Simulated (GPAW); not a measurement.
# A GW run on TePb (honeycomb monolayer) in GPAW, with inputs changed

A base run on TePb (honeycomb monolayer), then changed inputs.

Calculated with GPAW 26.7.0; PBE and many-body steps on it, plane waves.

### Step 1. The starting structure

The cell holds 2 atoms: 1 Pb and 1 Te. Its edges and angles: a = 4.337 Å, b = 4.337 Å, c = 11.400 Å, α = 90.0°, β = 90.0°, γ = 120.0°. Vacuum lies along c.

Coordinates:

```cif
data_structure
_symmetry_space_group_name_H-M 'P 1'
_symmetry_Int_Tables_number 1
_cell_length_a 4.3370
_cell_length_b 4.3370
_cell_length_c 11.4000
_cell_angle_alpha 90.000
_cell_angle_beta 90.000
_cell_angle_gamma 120.000
_cell_volume 185.71
loop_
_atom_site_label
_atom_site_type_symbol
_atom_site_fract_x
_atom_site_fract_y
_atom_site_fract_z
_atom_site_occupancy
Pb1 Pb 0.33333 0.66667 0.42644 1
Te2 Te 0.66667 0.33333 0.57352 1
```

The structure was relaxed with PBE. The runs that relaxed it are not among those shown. Spin-orbit coupling is left out unless a step names it.

### Step 2. Base

This step: GPAW 26.7.0; G0W0 on PBE, plane waves, PAW.

Now the one-shot GW correction: screening in the RPA, then the self-energy of the levels asked for.

Input file run.py:

```python
import json
import numpy as np
from gpaw.mpi import world
from gpaw.response.g0w0 import G0W0

gw = G0W0('full.gpw',
    filename='gw',
    kpts=[0],
    bands=(8, 12),
    ecut=24,
    nbands=49,
    truncation='2D',
    integrate_gamma='sphere',
    q0_correction=True,
    frequencies={'type': 'nonlinear', 'domega0': 0.15, 'omega2': 15.0},
    eta=0.1,
    nblocksmax=True)
gw.calculate()
res = {mode: {k: v for k, v in r.items() if k != 'sigma_eskwn'}
       for mode, r in gw.all_results.items()}

if world.rank == 0:
    with open('result.json', 'w') as f:
        json.dump(res, f, default=lambda x: x.tolist())
```

Launch:

```bash
mpirun -n 8 gpaw python run.py
```

Numbers of over 12 decimals in the logs are rounded to 6 here.

The program printed:

```text
Using integrator: PointIntegrator
NonLinearFrequencyDescriptor(from 0.000 to 37.613 eV, 124 points)
Nonperiodic BCs:  [False False  True]
Using integrator: PointIntegrator
NonLinearFrequencyDescriptor(from 0.000 to 37.613 eV, 124 points)
Nonperiodic BCs:  [False False  True]
Applying analytical 2D correction to W:
    Evaluating Gamma point contribution to W on a 17x17x1 grid
  ___  _ _ _
 |   || | | |
 | | || | | |
 |__ ||_____|
 |___|

BZ k-points: Symmetries present (total): 6

  [... matrices ...]
36 k-points: 6 x 6 x 1 Monkhorst-Pack grid + [1/12,1/12,0.000000]
7 k-points in the irreducible part of the Brillouin zone
       k-points in crystal coordinates                weights
   0:     0.00000000    0.00000000    0.00000000          1/36
   1:     0.16666667    0.00000000    0.00000000          6/36
   2:     0.33333333   -0.16666667    0.00000000          6/36
   3:     0.33333333    0.00000000    0.00000000          6/36
   4:     0.33333333    0.33333333    0.00000000          2/36
   5:     0.50000000    0.33333333    0.00000000         12/36
   6:     0.50000000    0.50000000    0.00000000          3/36

Distributing spins, k-points and bands (1 x 1 x 4) over 2 processes
Number of blocks: 4

Quasi particle states:
k-points (IBZ indices): [0]
Band range: (8, 12)
  [... matrices ...]
Computational parameters:
Plane wave cut-off: 24 eV
Number of bands: 49
Coulomb cutoff: 2D
Broadening: 0.1 eV

fxc modes: GW
Kernel: RPA
Using full-frequency real axis integration
Summing all q:

Calculating screened Coulomb potential
2D Coulomb truncation
NonLinearFrequencyDescriptor(from 0.000 to 37.613 eV, 124 points)
Removing empty qpoint cache files...

Calculating chi0 body with:
    Ground state adapter containing:
    Number of spins: 1
    Number of kpoints: 36
    Number of irreducible kpoints: 7
    Number of completely occupied states: 10
    Number of partially occupied states: 10
    Occupied states memory: 4.921875 M / cpu

    Linear response parametrization:
    q_c: [1.3877787807814457e-17, 1.3877787807814457e-17, 0.0]
    Number of frequency points: 124
    Planewave cutoff: 24.0
    Number of bands: 49
    Number of planewaves: 51
    Broadening (eta): 0.1
    comm.size: 8
    kncomm.size: 2
    blockcomm.size: 4

    Memory estimate of potentially large arrays:
        chi0_wGG: 1.230331 M / cpu
Integrating chi0 body.

Symmetries of q_c:
    Direct symmetries (Uq -> q): 6
    Indirect symmetries (TUq -> q): 6
In total 12 allowed symmetries.

  [... matrices ...]
7 groups of equivalent kpoints. 80.555556% reduction.

Integral kind: spectral function
Integrating chi0 head and wings.

Symmetries of q_c:
    Direct symmetries (Uq -> q): 6
    Indirect symmetries (TUq -> q): 6
In total 12 allowed symmetries.

  [... matrices ...]
7 groups of equivalent kpoints. 80.555556% reduction.

Integral kind: spectral function wings

Calculating chi0 body with:
    Ground state adapter containing:
    Number of spins: 1
    Number of kpoints: 36
    Number of irreducible kpoints: 7
    Number of completely occupied states: 10
    Number of partially occupied states: 10
[... the further q-points ...]

Results:
f:      Occupation numbers
eps:     KS-eigenvalues [eV]
vxc:     KS vxc [eV]
exx:     Exact exchange [eV]
sigma:   Self-energies [eV]
dsigma:  Self-energy derivatives
Z:       Renormalization factors
qp:      QP-energies [eV]

k-point 0 (0): (0.000, 0.000, 0.000)                GW
band       f     eps     vxc     exx   sigma  dsigma       Z      qp
                                                                   GW
   8   1.000  -1.348 -14.011 -15.576   1.570  -0.351   0.740  -1.344
   9   1.000  -1.348 -14.011 -15.576   1.570  -0.351   0.740  -1.344
  10   0.000   0.339 -10.394  -7.286  -1.949  -0.318   0.759   1.218
  11   0.000   2.341 -12.319  -8.318  -2.317  -0.388   0.720   3.554
```

Run time: 22 s. Hardware: 8 MPI ranks of Intel Xeon Platinum 8259CL at 2.50GHz (Skylake/Cascade Lake), shared host; peak memory 2.5 GiB; 2.8 min of CPU time.

This step gave:

- G0W0 gap on the points computed: 2.562 eV
- least direct G0W0 gap on the computed points: 2.562 eV
- Z at the valence top: 0.7404
- Z at the conduction bottom: 0.7587
- starting gap on the mesh: 1.687 eV
- k of the valence top: 0, 0, 0
- k of the conduction bottom: 0, 0, 0

The gap on the mesh goes from 1.69 eV to 2.56 eV, a correction of +0.88 eV.

### Step 3. Correction for sheets without truncation

Edit run.py of step 2 so:

```diff
@@ -9,5 +9,4 @@
     bands=(8, 12),
-    ecut=24,
-    nbands=49,
-    truncation='2D',
+    ecut=32,
+    nbands=76,
     integrate_gamma='sphere',
```

Launch:

```bash
mpirun -n 8 gpaw python run.py
```

The program printed:

```text
Using integrator: PointIntegrator
NonLinearFrequencyDescriptor(from 0.000 to 46.717 eV, 137 points)
Nonperiodic BCs:  [False False  True]
Using integrator: PointIntegrator
NonLinearFrequencyDescriptor(from 0.000 to 46.717 eV, 137 points)
Nonperiodic BCs:  [False False  True]

--- the script ended with ---
AssertionError
```

Wall time 15 s (8 MPI ranks); peak memory 1.5 GiB.

The run stopped with an error after 15 s.

The fault put into this input: correction for sheets without truncation.

### Step 4. The runs together

Times are wall times on 8 MPI ranks of Intel Xeon Platinum 8259CL at 2.50GHz (Skylake/Cascade Lake), shared host, good to a factor of about two.

| run | mesh | bands | screening cutoff (eV) | DFT gap (eV) | gap on the mesh (eV) | direct (eV) | time |
| --- | --- | --- | --- | --- | --- | --- | --- |
| base | 6×6×1 | 49 | 24 | 1.687 | 2.562 | 2.562 | 22 s |

### Step 5. What came out

- base: 2.562 eV
- known limits: not at the basis limit; no spin-orbit coupling

**Reading.** Bands and cutoff are finite, so the gap is not at the basis limit. The miss can reach some tenths of an eV and take either sign; the mesh is an error of its own. These stock PAW sets were not made for GW; the filled d or f shell of Te lies in the frozen core, which bears on start and correction. In the G0W0 run levels were corrected at 1 k point alone, so a gap called «on the mesh» is the least over those, and an edge elsewhere would be missed. Mesh or cutoff lie under what a gap needs, so these runs test behaviour and cost; their gaps are not to be quoted. Where an edge is built on 6p states of lead, bismuth or thallium, scalar-relativistic gaps usually stand too wide, by a few tenths to over one eV. The many-body steps are scalar-relativistic: spin-orbit coupling is not in them.

[Paths, hosts, dates, memory and timing lines, banners, echoed tables and standing remarks are left out of the program output.]

[Logs are printed without paths, hosts, clocks, repeated set-up lines and the standing remarks that a program may print on its own settings, such as how far it seeks lower states.]

[Runs of the session that timed out or met a known fault of the program may be left out.]

[Hosts, paths, dates, database ids (printed as entryN), source tags and the programs' standing remarks are cut or masked in the printed files.]
